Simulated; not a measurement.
## Hybrid functionals on random zinc-blende (Al, Ga, In)P solid solution (64 atoms)

Aim: see how levels and forces of random zinc-blende (Al, Ga, In)P solid solution (64 atoms) change from semilocal to hybrid functionals, and at what cost.

Program: an electronic-structure code. Level of theory: Kohn-Sham DFT, PBE, PAW (set soft_2), plane waves. Results are calculated unless marked as measured.

### 1. Starting point

The cell holds 64 atoms: 11 Ga, 32 P, 10 Al and 11 In. Its edges and angles: a = 11.188 Å, b = 11.188 Å, c = 11.188 Å, α = 90.0°, β = 90.0°, γ = 90.0°. It derives from AlP and InP and GaP. Zinc-blende lattice (a = 5.594 Å, the mean of the end members), 2 x 2 x 2 cells, metal sites filled at random with 10 Al, 11 Ga, 11 In; not relaxed, displaced by a Gaussian of 0.02 Å.

What the set-up can't give: The host structure and its lattice constant were typed by rule, without a check against the phase diagram. Only the Γ point is sampled, in a cell whose shortest periodic width is 11 Å.

### 2. Plane-wave single point

This run is the reference for what follows, at a cutoff of 420 eV.

input.yaml

```yaml
crystal:
  lattice:
    - [11.188, 0.0, 0.0]
    - [0.0, 11.188, 0.0]
    - [0.0, 0.0, 11.188]
  atoms:
    - { symbol: Ga, position: [0.00271, 0.00086, 0.9994] }
    - { symbol: P, position: [0.12501, 0.12354, 0.12564] }
    - { symbol: Al, position: [0.99886, 0.25007, 0.24919] }
    - { symbol: P, position: [0.12137, 0.37689, 0.37251] }
    - { symbol: Al, position: [0.2502, 0.99504, 0.25237] }
    - { symbol: P, position: [0.37517, 0.1218, 0.37361] }
    - { symbol: In, position: [0.25175, 0.25129, 0.99809] }
    - { symbol: P, position: [0.37167, 0.37623, 0.12645] }
    - { symbol: In, position: [0.9974, 0.99904, 0.50005] }
    - { symbol: P, position: [0.12546, 0.1261, 0.62423] }
    - { symbol: Al, position: [0.9984, 0.2534, 0.74928] }
    - { symbol: P, position: [0.1262, 0.37515, 0.87525] }
    - { symbol: In, position: [0.25115, 0.99853, 0.74762] }
    - { symbol: P, position: [0.37592, 0.12693, 0.87031] }
    - { symbol: In, position: [0.24867, 0.25101, 0.5025] }
    - { symbol: P, position: [0.37448, 0.37267, 0.62643] }
    - { symbol: In, position: [0.99922, 0.49992, 0.00253] }
    - { symbol: P, position: [0.12561, 0.62804, 0.12469] }
    - { symbol: Al, position: [0.99657, 0.75076, 0.24821] }
    - { symbol: P, position: [0.12387, 0.87412, 0.37669] }
    - { symbol: In, position: [0.25099, 0.50022, 0.25005] }
    - { symbol: P, position: [0.37447, 0.62517, 0.37819] }
    - { symbol: Al, position: [0.25215, 0.74988, 0.00155] }
    - { symbol: P, position: [0.37366, 0.87429, 0.12708] }
    - { symbol: In, position: [0.99797, 0.50058, 0.49805] }
    - { symbol: P, position: [0.12419, 0.62494, 0.62731] }
    - { symbol: In, position: [0.99891, 0.74821, 0.74808] }
    - { symbol: P, position: [0.12398, 0.87409, 0.87752] }
    - { symbol: Ga, position: [0.24834, 0.50045, 0.74992] }
    - { symbol: P, position: [0.37251, 0.62752, 0.87407] }
    - { symbol: Al, position: [0.24725, 0.75104, 0.50112] }
    - { symbol: P, position: [0.37434, 0.87212, 0.62297] }
    - { symbol: Ga, position: [0.50245, 0.0003, 0.00086] }
    - { symbol: P, position: [0.62438, 0.12509, 0.12476] }
    - { symbol: In, position: [0.49858, 0.24869, 0.2514] }
    - { symbol: P, position: [0.6224, 0.37539, 0.37517] }
    - { symbol: Al, position: [0.74896, 0.00295, 0.25045] }
    - { symbol: P, position: [0.87297, 0.1254, 0.37725] }
    - { symbol: In, position: [0.75023, 0.24843, 0.00152] }
    - { symbol: P, position: [0.87149, 0.37845, 0.12681] }
    - { symbol: Ga, position: [0.50134, 0.99994, 0.50466] }
    - { symbol: P, position: [0.62655, 0.12581, 0.62477] }
    - { symbol: Ga, position: [0.49704, 0.25305, 0.74824] }
    - { symbol: P, position: [0.62574, 0.37376, 0.87659] }
    - { symbol: Ga, position: [0.75191, 0.00202, 0.74959] }
    - { symbol: P, position: [0.87344, 0.1283, 0.87501] }
    - { symbol: Ga, position: [0.75092, 0.24777, 0.50411] }
    - { symbol: P, position: [0.87669, 0.3714, 0.62598] }
    - { symbol: Al, position: [0.50056, 0.49951, 0.99979] }
    - { symbol: P, position: [0.62332, 0.62704, 0.12443] }
    - { symbol: Ga, position: [0.49748, 0.75029, 0.25162] }
    - { symbol: P, position: [0.62578, 0.87301, 0.37221] }
    - { symbol: Al, position: [0.75001, 0.49816, 0.25156] }
    - { symbol: P, position: [0.87678, 0.62703, 0.37126] }
    - { symbol: Ga, position: [0.75005, 0.75049, 0.99928] }
    - { symbol: P, position: [0.87498, 0.8741, 0.1276] }
    - { symbol: Ga, position: [0.50181, 0.49886, 0.49921] }
    - { symbol: P, position: [0.62715, 0.62625, 0.62536] }
    - { symbol: Al, position: [0.49918, 0.75066, 0.75005] }
    - { symbol: P, position: [0.62514, 0.87527, 0.87269] }
    - { symbol: In, position: [0.75081, 0.4988, 0.74897] }
    - { symbol: P, position: [0.87384, 0.62615, 0.87838] }
    - { symbol: Ga, position: [0.75105, 0.74874, 0.50065] }
    - { symbol: P, position: [0.87349, 0.87875, 0.62496] }
kpoints:
  mp_grid: { grid: [1, 1, 1] }
hamiltonian:
  xc: pbe
scf:
  occupations: { method: fixed }
output:
  forces: true
  stress: true
  populations: true
  dos:
    method: { smearing: { sigma: 0.08 } }
    de: 0.1
    projected: { site_lists: { Al: [Al], Ga: [Ga], In: [In], P: [P] } }
  eigenvalues: true
  write_density: true
  write_potential: true
  volumetric_format: npy
```

The run is started by

```console
dft run input.yaml --threads 4 --pin off --max-ram 15872MiB --backend cpu --events-out ev --progress --plain --runs-dir out
```

Numbers of over 12 decimals in the logs are rounded to 6 here.

Output:

```text
Engine: dft, aarch64-unknown-linux-gnu
Pseudopotentials: kind: paw
Pseudopotential: Ga, paw, valence charge 13, recommended cutoff 420 eV (normal), Ga.paw
Pseudopotential: P, paw, valence charge 5, recommended cutoff 420 eV (normal), P.paw
Pseudopotential: Al, paw, valence charge 3, recommended cutoff 420 eV (normal), Al.paw
Pseudopotential: In, paw, valence charge 13, recommended cutoff 420 eV (normal), In.paw
[... 5 lines on functional and potentials left out ...]
Crystal: 64 atoms, lattice volume = 1400.417 Å³
Basis set: ecut = 420 eV, 27369 PW (Γ), exchange–correlation on 150×150×150 points (8 copies of the dense FFT grid, shifted against one another)
Bands: 302, of which v1, the nominal top of the filled ones, is band 238 counted from 1 (237 counted from 0)
Symmetry: 1 space group operations
Space group: P1 (ITA 1), of the structure as read, at distance tolerance 1.1e-4 Å
k-points: 1
[... 9 lines on functional and potentials left out ...]
Initial density: superposition of atomic densities (neutral atoms: chi_scale 0, normalization atom), corrected by the library's trained network
Initial wavefunctions: pseudopotential atomic-orbital guess
Functional: x = pbe(κ = 0.804, μ = 0.219515), c = pbe(β = 0.066725)
SCF iter   1: F=—  HF=-132764.702583 eV  |F-HF|=—  |Δ(HF+E_count)|=         —  Δρ=1.22e-3  dr2=3.34e-2  ethr=1.77e-3  ⟨swp⟩=6.0  Hψ=1177  notcnv=0  defer=59
preconditioner: auto → Resta (q_TF=auto, 2.279 Å⁻¹)  ε∞=3.8  [insulator: Δε(μ)=1.556 eV  Ē_g=12.896 eV  n_scr=256 (ndim 8)  ℏωp=21.6 eV  f_vac=0.002  ε∞_Penn≈3.8]
SCF iter   2: F=—  HF=-132764.697588 eV  |F-HF|=—  |Δ(HF+E_count)|=   4.99e-3  Δρ=6.14e-4  dr2=6.56e-3  ethr=7.03e-6  ⟨swp⟩=3.0  Hψ=448  notcnv=0  defer=62
SCF iter   3: F=—  HF=-132764.697954 eV  |F-HF|=—  |Δ(HF+E_count)|=   3.66e-4  Δρ=1.47e-4  dr2=4.66e-4  ethr=1.38e-6  ⟨swp⟩=2.0  Hψ=377  notcnv=0  defer=62
SCF iter   4: F=—  HF=-132764.698169 eV  |F-HF|=—  |Δ(HF+E_count)|=   2.15e-4  Δρ=6.67e-5  dr2=7.51e-5  ethr=9.78e-8  ⟨swp⟩=2.0  Hψ=485  notcnv=0  defer=62
SCF iter   5: F=—  HF=-132764.697300 eV  |F-HF|=—  |Δ(HF+E_count)|=   8.69e-4  Δρ=2.61e-5  dr2=1.06e-5  ethr=1.58e-8  ⟨swp⟩=2.0  Hψ=485  notcnv=0  defer=62
SCF iter   6: F=—  HF=-132764.697308 eV  |F-HF|=—  |Δ(HF+E_count)|=   8.28e-6  Δρ=9.05e-6  dr2=1.52e-6  ethr=2.24e-9  ⟨swp⟩=2.0  Hψ=485  notcnv=0  defer=62
SCF iter   7: F=—  HF=-132764.697310 eV  |F-HF|=—  |Δ(HF+E_count)|=   2.00e-6  Δρ=2.38e-6  dr2=1.15e-7  ethr=3.20e-10  ⟨swp⟩=2.0  Hψ=488  notcnv=0  defer=61
SCF iter   8: F=-132764.697310 eV  HF=-132764.697310 eV  |F-HF|=1.28e-8  |Δ(HF+E_count)|=   1.05e-7  Δρ=9.50e-7  dr2=1.82e-8  ethr=2.10e-11  ⟨swp⟩=30.0  Hψ=3539  notcnv=0
SCF 1 converged in 8 iterations: F = -132764.697310 eV  dr2 = 1.82e-8
  greatest PAW one-centre occupation: 0.994 electrons in one spin orbital (limit 2), on the Ga atom at site 32 (counted from 0), in its partial waves of l = 2
SCF converged after 8 iterations
Free energy (F): -132764.697310 eV
Harris-Foulkes:  -132764.697310 eV  (|F-HF|=1.28e-8)
Internal energy: -132764.697310 eV  (E = F + TS)
E sigma→0 (E₀):  -132764.697310 eV
Fermi energy:    6.611997 eV
--- Per-component energies (eV) ---
  E_band       = -1228.658273
  E_kinetic    = 6462.281301
  E_local      = -45325.045865  (includes V_loc(G=0)·N_el)
  E_nonlocal   = 9915.549809
  E_hartree    = 19936.789593
  E_xc         = -5501.370632
  E_vxc        = -3975.485696  (∫ρ·V_xc dr)
  E_paw        = -90500.203073  (= ΣΔE_a)
  E_vpaw       = -8179.549552  (= ΣTr[D̂ρ^β])
  E_aug_tail   = -0.000953  (compensation charges beyond the density's cutoff)
  E_ewald      = -27752.697490
  E_smearing   = -0.000000  (= −TS)
  E_closure    = 0.000000  (closes the sum)
  Σ components = -132764.697310   (vs F -132764.697310, Δ=0.00e0)
--- Forces (eV/Å), atoms counted from 1 ---
  atom   1  Ga    -0.33649363    -0.12371499     0.09942846
  atom   2  P     -0.62138300    -0.63017714     0.91550619
  atom   3  Al    -0.14885594    -0.02316073     0.06134580
  atom   4  P     -0.45551910    -1.32034188    -0.72245661
  atom   5  Al    -0.12647453     0.28951792    -0.06776186
  atom   6  P     -0.35146082    -1.59411730     0.52779784
  atom   7  In    -0.04014628    -0.46480141     0.17665521
  atom   8  P      1.56073389     0.63090818    -1.10914552
  atom   9  In     0.39043799     0.38345275    -0.04037257
  atom  10  P     -1.36999820     0.63797930     1.17403807
  atom  11  Al     0.45259220    -0.50586585     0.16468335
  atom  12  P     -0.49314901     0.18306253    -1.85458654
  atom  13  In    -0.27634547    -0.06855167     0.32000500
  atom  14  P      1.77474536    -0.25485597     0.38831025
[...]
atom  63  Ga    -0.12804408     0.27014217    -0.25904303
  atom  64  P     -1.75792271    -0.61658394     0.27380005
  max |Σ_I F_I| component: 3.43e-6 eV/Å
--- Stress (GPa, compression-positive) ---
        4.000715      -0.040722      -0.211668
       -0.040722       4.064835       0.075818
       -0.211668       0.075817       4.043322
  P = ⅓ Tr σ = 4.0363 GPa (40.363 kbar)
--- Band table (eV) ---
  k-point 0: bands = ["-7.9834", "-7.9742", "-7.9677", "-7.9629", [... 286 levels ...], "11.4105", "11.4658", "11.5386", "11.6069", "11.6850", "11.7018", "11.9995", "12.0846", "12.1031", "12.1258", "12.1393", "12.1483"]
--- Löwdin populations: 64 sites ---
  site symbol       q [e]
     0     Ga     12.9109
     1      P      5.2545
     2     Al      2.5859
[...]
63      P      5.1489
  spilling = 0.003419 (of n_electrons = 476.000000)
```

Run time: 21 s. Hardware: 4 threads of Arm Neoverse V1, shared host; peak memory 1.6 GiB.

Reading the cycles: dr2 is the Hartree energy of the density residual (eV), the measure of convergence; HF is the Harris–Foulkes estimate of the energy, which meets the free energy F at convergence.

Read from the output:

| Quantity | Value |
| --- | --- |
| free energy | -132764.6973 eV |
| free energy per atom | -2074.4484 eV/atom |
| SCF cycles | 8 |
| pressure | 4.036 GPa |
| r.m.s. force component | 0.6514 eV/Å |
| longest force | 2.115 eV/Å |
| Fermi energy | 6.612 eV |
| gap (highest filled to lowest empty level) | 1.542 eV |
| spilling of the projection | 0.003419 |

The r.m.s. force component of 0.65 eV/Å and the pressure of 4.0 GPa set the scale for the differences below.

### 3. Functional HSE06

HSE06 mixes in a quarter of exact exchange at short range, which counters self-interaction, at a higher cost.

This step: Kohn-Sham DFT, HSE06, PAW (set soft_2), plane waves.

input.yaml, as its differences from that of step 2:

```diff
@@ -10,3 +10,3 @@
 hamiltonian:
-  xc: pbe
+  xc: hse06
 scf:
@@ -22,4 +22 @@
   eigenvalues: true
-  write_density: true
-  write_potential: true
-  volumetric_format: npy
```

Output:

```text
Warning: output.stress: scf.convergence.dr2_threshold = 1e-7 eV (the SCF's general default) is looser than the 1.6e-9 eV advised for a printed stress (1e-10 eV for each atom of the cell: 64, of which 16 are counted). What an SCF threshold leaves in a stress goes as its square root, and in the free energy as the threshold itself, and one threshold admits the most on a small cell: [...]
Warning: output.stress: scf.exx.energy_threshold = 1e-6 eV is looser than the 1.6e-7 eV advised for a stress under a hybrid functional (1e-8 eV for each atom of the cell: 64, of which 16 are counted). Every SCF of the exchange loop can meet its threshold on dr2 while the loop round them stops early: [...]
exact exchange: scf.exx.singularity resolves to wigner_seitz, which cuts the screened interaction at the faces of the exchange supercell's Wigner-Seitz cell, so that each pair interacts once, at the shortest of its separations (the periodic images that this leaves out come, [...]
[...]
davidson cushion auto → on  (no smearing: the cushion is to keep the highest requested band from converging to the state above it; pin scf.eigensolver.cushion to override)
Crystal: 64 atoms, lattice volume = 1400.417 Å³
Basis set: ecut = 420 eV, 27369 PW (Γ), exchange–correlation on 150×150×150 points (8 copies of the dense FFT grid, shifted against one another)
Bands: 302, of which v1, the nominal top of the filled ones, is band 238 counted from 1 (237 counted from 0)
Symmetry: 1 space group operations
[...]
k-points: 1
[...]
SCF iter   1: F=—  HF=-132764.581357 eV  |F-HF|=—  |Δ(HF+E_count)|=         —  Δρ=1.33e-3  dr2=3.04e-2  ethr=1.77e-3  ⟨swp⟩=15.0  Hψ=1649  notcnv=0
[...]
SCF iter   5: F=-132764.617994 eV  HF=-132764.618047 eV  |F-HF|=5.36e-5  |Δ(HF+E_count)|=   3.49e-5  Δρ=1.06e-4  dr2=2.15e-4  ethr=2.36e-7  ⟨swp⟩=4.0  Hψ=784  notcnv=0
SCF 1 stopped early in 5 iterations: F = -132764.617994 eV  dr2 = 2.15e-4
[...]
Exchange kernel: α = 0.2500, screened, ω = 0.2079 Å⁻¹, Wigner–Seitz truncation, v(0) = 954.7658 eV·Å³, q-mesh 1×1×1, nearest image of the exchange supercell L = 11.19 Å, pair-density grid 50×50×50, without the augmentation charges, whose exchange is taken in its separable form (sized by the pseudopotential files, 75×75×75 at the most)
Frozen-core exchange: fock
SCF iter   1: F=—  HF=-132836.837275 eV  |F-HF|=—  |Δ(HF+E_count)|=         —  Δρ=8.13e-3  dr2=4.17e-1  ethr=4.51e-7  ⟨swp⟩=11.0  Hψ=1957  notcnv=0
[...]
SCF iter   7: F=—  HF=-132836.810962 eV  |F-HF|=—  |Δ(HF+E_count)|=   3.89e-3  Δρ=1.48e-4  dr2=2.03e-4  ethr=1.15e-8  ⟨swp⟩=9.0  Hψ=1352  notcnv=0
SCF iter   8: F=-132836.810850 eV  HF=-132836.810855 eV  |F-HF|=4.96e-6  |Δ(HF+E_count)|=   1.07e-4  Δρ=2.21e-5  dr2=1.01e-5  ethr=1.15e-8  ⟨swp⟩=4.0  Hψ=1040  notcnv=0
SCF 2 stopped early in 8 iterations: F = -132836.810850 eV  dr2 = 1.01e-5
  Residual-converged pass: ⟨swp⟩=4.0  Hψ=855  notcnv=0  max |occ|·‖R‖ = 5.8e-6 eV (tolerance 6.7e-6 eV)  dr2=1.02e-5  dr2_onsite=4.40e-7  max |Δocc| = 0.0e0
[...]
hybrid outer 1: dexx = +1.883e-1 eV, tail = 3.27e-4 eV
[...]
Frozen-core exchange: fock
SCF iter   1: F=—  HF=-132836.806913 eV  |F-HF|=—  |Δ(HF+E_count)|=         —  Δρ=4.19e-5  dr2=4.07e-5  ethr=3.44e-7  ⟨swp⟩=5.0  Hψ=761  notcnv=0
[...]
SCF iter   6: F=—  HF=-132836.806916 eV  |F-HF|=—  |Δ(HF+E_count)|=   6.37e-8  Δρ=1.17e-6  dr2=2.10e-7  ethr=3.63e-11  ⟨swp⟩=6.0  Hψ=915  notcnv=0
SCF iter   7: F=-132836.806916 eV  HF=-132836.806916 eV  |F-HF|=9.11e-9  |Δ(HF+E_count)|=   3.98e-8  Δρ=3.13e-7  dr2=1.15e-8  ethr=3.63e-11  ⟨swp⟩=3.0  Hψ=707  notcnv=0
SCF 3 converged in 7 iterations: F = -132836.806916 eV  dr2 = 1.15e-8
[...]
hybrid outer 2: dexx = +1.166e-5 eV, tail = 1.31e-7 eV, Δε = 3.42e-3 eV (about 8.36e-5 eV left of the loop's levels), ΔF = 5.78e-3 eV/Å (tail 6.04e-4)
[...]
Frozen-core exchange: fock
SCF iter   1: F=—  HF=-132836.806914 eV  |F-HF|=—  |Δ(HF+E_count)|=         —  Δρ=8.95e-7  dr2=1.77e-8  ethr=1.38e-10  ⟨swp⟩=14.0  Hψ=872  notcnv=0
[...]
SCF iter   2: F=-132836.806914 eV  HF=-132836.806914 eV  |F-HF|=4.37e-10  |Δ(HF+E_count)|=   4.60e-9  Δρ=1.90e-7  dr2=1.48e-9  ethr=3.37e-12  ⟨swp⟩=5.0  Hψ=905  notcnv=0
SCF 4 converged in 2 iterations: F = -132836.806914 eV  dr2 = 1.48e-9
[...]
hybrid SCF converged: 3 outer / 17 inner (+5 warm-up), last move |dexx| = 3.93e-9 eV, tail = 3.11e-9 eV
Stability not checked: this state was not tested for a lower state beside it, because the functional holds exact exchange (a hybrid, or Hartree-Fock), whose exchange loop this test does not read (fock_operator; see scf.lower_state_search)
Free energy (F): -132836.806914 eV
Frozen-core exchange: fock
[...]
Internal energy: -132836.806914 eV  (E = F + TS)
E sigma→0 (E₀):  -132836.806914 eV
Fermi energy:    6.150496 eV
[...]
Σ components = -132836.806914   (vs F -132836.806914, Δ=0.00e0)
--- Forces (eV/Å), atoms counted from 1 ---
  atom   1  Ga    -0.34459038    -0.13223577     0.10654417
  atom   2  P     -0.64347744    -0.63881850     0.89718274
  atom   3  Al    -0.15053014    -0.01859882     0.06860672
  atom   4  P     -0.43822211    -1.33553409    -0.70833471
[...]
atom  64  P     -1.78615596    -0.64667727     0.27438378
  max |Σ_I F_I| component: 3.58e-5 eV/Å
--- Stress (GPa, compression-positive) ---
        2.281976      -0.044326      -0.213569
       -0.044325       2.346977       0.075073
       -0.213569       0.075072       2.325318
  P = ⅓ Tr σ = 2.3181 GPa (23.181 kbar)
--- Band table (eV) ---
[...]
--- Löwdin populations: 64 sites ---
  site symbol       q [e]
     0     Ga     12.8655
     1      P      5.2862
     2     Al      2.5586
[...]
63      P      5.1893
  spilling = 0.003522 (of n_electrons = 476.000000)
```

Elapsed: 5.4 min, on 4 threads; peak memory 3.6 GiB.

The program notes that the exchange threshold is loose for the stress and the SCF threshold is loose for the stress.

Forces differ from the reference by 18 meV/Å r.m.s., 2.8 % of their size; the pressure by -1.7 GPa and the gap by +0.68 eV. It took 5.4 min and 22 cycles; the reference's time can't be set against it, since the two runs asked for unlike analyses.

Read from the output:

| Property | Result |
| --- | --- |
| free energy | -132836.8069 eV |
| free energy per atom | -2075.5751 eV/atom |
| SCF cycles | 22 |
| pressure | 2.318 GPa |
| r.m.s. force component | 0.6612 eV/Å |
| longest force | 2.16 eV/Å |
| Fermi energy | 6.15 eV |
| gap (highest filled to lowest empty level) | 2.225 eV |
| spilling of the projection | 0.003522 |

Length of the force by element:

| element | coordination | atoms | mean length of the force (eV/Å) | spread | least | most |
| --- | --- | --- | --- | --- | --- | --- |
| Al | all | 10 | 0.391 | 0.182 | 0.167 | 0.724 |
| Ga | all | 11 | 0.392 | 0.158 | 0.193 | 0.672 |
| In | all | 11 | 0.494 | 0.214 | 0.236 | 0.937 |
| P | all | 32 | 1.43 | 0.594 | 0.172 | 2.16 |

Löwdin charges by element (they lack the spilled electrons, 0.026 e an atom on average):

| element | coordination | atoms | mean charge (e) | spread | least | most |
| --- | --- | --- | --- | --- | --- | --- |
| Al | all | 10 | 0.441 | 0.003 | 0.435 | 0.444 |
| Ga | all | 11 | 0.135 | 0.0038 | 0.128 | 0.143 |
| In | all | 11 | 0.352 | 0.0025 | 0.348 | 0.355 |
| P | all | 32 | -0.253 | 0.0646 | -0.363 | -0.075 |

Charge against the make-up of the first shell:

| Ga neighbours of P | atoms | mean charge (e) |
| --- | --- | --- |
| 0 | 6 | -0.34 |
| 1 | 13 | -0.275 |
| 2 | 9 | -0.216 |
| 3 | 3 | -0.15 |
| 4 | 1 | -0.075 |

Density of states as counts of states in windows of 1 eV (from the Fermi level), total and the larger projections:

| from (eV) | to (eV) | total | P p | Ga p | Al p | In p | Ga s | P s |
| --- | --- | --- | --- | --- | --- | --- | --- | --- |
| -10 | -7 | 0.0 | 0.0 | 0.0 | 0.0 | 0.0 | 0.0 | 0.0 |
| -7 | -6 | 24.8 | 12.4 | 0.6 | 0.5 | 0.6 | 5.0 | 0.3 |
| -6 | -5 | 24.6 | 12.3 | 0.9 | 0.8 | 0.9 | 2.1 | 2.4 |
| -5 | -4 | 0.6 | 0.3 | 0.0 | 0.0 | 0.0 | 0.0 | 0.1 |
| -4 | -3 | 60.0 | 36.2 | 5.9 | 5.1 | 5.5 | 1.3 | 2.4 |
| -3 | -2 | 12.0 | 8.2 | 1.4 | 1.2 | 1.1 | 0.0 | 0.0 |
| -2 | -1 | 58.9 | 44.3 | 5.2 | 4.2 | 4.3 | 0.0 | 0.0 |
| -1 | 0 | 8.5 | 7.0 | 0.5 | 0.2 | 0.6 | 0.0 | 0.0 |
| 0 | 1 | 2.6 | 2.3 | 0.1 | 0.0 | 0.1 | 0.0 | 0.0 |
| 1 | 2 | 0.0 | 0.0 | 0.0 | 0.0 | 0.0 | 0.0 | 0.0 |
| 2 | 3 | 18.6 | 2.2 | 1.8 | 2.0 | 1.7 | 3.0 | 4.1 |
| 3 | 4 | 20.9 | 3.0 | 2.9 | 2.9 | 2.4 | 1.6 | 2.2 |
| 4 | 5 | 35.6 | 6.4 | 4.6 | 4.6 | 3.8 | 1.2 | 3.8 |

The curve was stored every 0.10 eV, coarse against its broadening of 0.08 eV, so these counts are rough.

With fixed occupations the program's Fermi level is the highest filled level; weight inside the gap is the broadening of levels at its edges.

Between -18 and -10 eV lie 284 more states.

The levels nearest the highest filled one (over half full), pooled over k-points and spins:

| level less the highest filled one (eV) | occupation |
| --- | --- |
| -1.02 | 2 |
| -1.00 | 2 |
| -0.977 | 2 |
| -0.0368 | 2 |
| -0.0172 | 2 |
| 0 | 2 |
| 2.22 | 0 |
| 2.24 | 0 |
| 2.31 | 0 |
| 2.45 | 0 |
| 2.50 | 0 |
| 2.58 | 0 |

[end of part 1 of 4]

[Logs are printed without paths, hosts, clocks, repeated set-up lines and the standing remarks that a program may print on its own settings, such as how far it seeks lower states.]

[Hosts, paths, dates, database ids (printed as entryN), source tags and the programs' standing remarks are cut or masked in the printed files.]
